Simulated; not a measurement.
**A faulty run on C(110) slab, H on the bottom face, stepped (108 atoms)**

Program: an electronic-structure code. The cell: 84 C and 24 H.

File input.yaml:

```yaml
crystal:
  lattice:
    - [10.089, 0.0, 0.0]
    - [0.0, 10.701, 0.0]
    - [0.0, 0.0, 14.67336]
  atoms:
    - { symbol: C, position: [0.87196, 0.17091, 0.40237] }
    - { symbol: C, position: [0.00066, 0.08152, 0.40105] }
    - { symbol: C, position: [0.99597, 0.00215, 0.48753] }
    - { symbol: C, position: [0.87532, 0.25287, 0.48788] }
    - { symbol: C, position: [0.87518, 0.16563, 0.57162] }
    - { symbol: C, position: [1.0e-05, 0.08638, 0.57301] }
    - { symbol: C, position: [0.99995, 0.00031, 0.65766] }
    - { symbol: C, position: [0.12378, 0.16504, 0.40056] }
    - { symbol: C, position: [0.25032, 0.08581, 0.40153] }
    - { symbol: C, position: [0.25207, 0.99929, 0.48953] }
    - { symbol: C, position: [0.12239, 0.25211, 0.48829] }
    - { symbol: C, position: [0.12324, 0.17155, 0.57431] }
    - { symbol: C, position: [0.24865, 0.08671, 0.57276] }
    - { symbol: C, position: [0.25011, 0.99884, 0.65971] }
    - { symbol: C, position: [0.12383, 0.25253, 0.65846] }
    - { symbol: C, position: [0.87714, 0.5017, 0.40278] }
    - { symbol: C, position: [0.00106, 0.4153, 0.40157] }
    - { symbol: C, position: [0.99851, 0.33287, 0.49041] }
    [... 84 atom lines left out ...]
    - { symbol: H, position: [0.62509, 0.5557, 0.34049] }
    - { symbol: H, position: [0.74727, 0.359, 0.34115] }
    - { symbol: H, position: [0.3736, 0.89176, 0.34221] }
    - { symbol: H, position: [0.49842, 0.69224, 0.33854] }
    - { symbol: H, position: [0.62335, 0.89152, 0.34081] }
    - { symbol: H, position: [0.75033, 0.69184, 0.34051] }
kpoints:
  mp_grid: { grid: [1, 1, 1] }
hamiltonian:
  xc: pbe
  dispersion: d3bj
  hubbard: { sites: [{ species: H, l: f, u_eff: 30.0 }] }
scf:
  occupations: { method: fermi_dirac, width: 0.05 }
  max_iter: 75
output:
  forces: true
```

The run is started by

```
$ dft run input.yaml --threads 4 --pin off --max-ram 8192MiB --backend cpu --events-out ev --progress --plain --runs-dir out
```

Log:

```text
Error: inconsistent input (hamiltonian.hubbard.sites[].l, hamiltonian.hubbard.sites[].shell): the file of H doesn't list 4f, and it can't be added: PBE doesn't bind the shell 4f of the free atom, whose level lies at +1.14 eV. Type an atom or ion with it (hamiltonian.pseudopotentials.projection_atoms), take another file or name another shell
```

The job ended after 0.05 s (4 threads of Arm Neoverse V2, shared host; peak memory 0.067 GiB).

What is at fault here, and what would mend it?

A U on a shell that isn't there: hamiltonian.hubbard.sites = [{"species": "H", "l": "f", "u_eff": 30.0}].

The fix is to take out hamiltonian.hubbard.sites.

The program refused it before any cycle.

[Logs are printed without paths, hosts, clocks, repeated set-up lines and the standing remarks that a program may print on its own settings, such as how far it seeks lower states.]

[Hosts, paths, dates, database ids (printed as entryN), source tags and the programs' standing remarks are cut or masked in the printed files.]
